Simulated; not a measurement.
**A ladder of settings on twisted 2H-MoSe2/1T-TaS2 bilayer, 87.80° (78 atoms)**

The cell holds 78 atoms: 13 Mo, 26 Se, 13 Ta and 26 S. Cell: a = 11.989 Å, b = 11.989 Å, c = 21.570 Å, α = 90.0°, β = 90.0°, γ = 120.0°. It derives from MoSe2 and TaS2. 2H-MoSe2 (a = 3.29 A) under 1T-TaS2 (a = 3.36 A), bilayer, commensurate cell of 13 unit cells a layer, twist 87.80 deg, both strained to the mean lattice constant; facing atoms 3.17 A apart; 12 A of vacuum; flat layers, displaced by a Gaussian of 0.01 A. Regions: layer 1, 39 atoms (13 Mo and 26 Se); layer 2, 39 atoms (13 Ta and 26 S). Vacuum lies along c.

| Item | Value |
| --- | --- |
| method | Kohn-Sham DFT, PBE+D4, PAW (set soft_2, large core), plane waves |
| program | unnamed code |
| settings of one run | cutoff 420 eV, 1×1×1 k-mesh, Fermi-Dirac occupations, smearing width 0.05 eV |
| cost | 6 runs, 17 min in all on 4 threads of Arm Neoverse V2, shared host (the runs of this entry) |
| notes | This run has no spin polarisation although its electron count is odd. One k-point samples the zone, so gaps and level spacings can miss the band edges. The program’s warnings: datasets by core and xc potential rough in thin density. In the reference run: levels near the Fermi energy are neither full nor empty under the smearing, so no gap is quoted. The geometry was built by rule, was displaced at random and isn’t relaxed at this level: its force components are 0.19 eV/Å r.m.s. The electron count is odd and the run has no spin polarisation, so levels at the top are partly filled by construction. Only the Γ point is sampled in the main run, in a cell whose shortest periodic width is 10 Å, which is coarse for a cell with partly filled levels. No spin–orbit coupling is included, so levels derived from the heavy atoms are approximate. |
| free energy per atom | -3642.6280 eV/atom |
| r.m.s. force component | 0.1919 eV/Å |
| wall time of the 6 DFT runs | 17 min |

Tightening the reference moves its forces by 0.13 % with a cutoff of 500 eV, 19 % with the k-mesh 2×2×1 and 0.98 % with cutting off the images along the normal, so it isn't converged in k-sampling. Of the other numerical variants, cutoff 250 eV (6.5 %) lies over 1 %. Accuracy low had no effect here: forces stay within 0.002 meV/Å and the energy within 0.002 meV/atom.

[Hosts, paths, dates, database ids (printed as entryN), source tags and the programs' standing remarks are cut or masked in the printed files.]
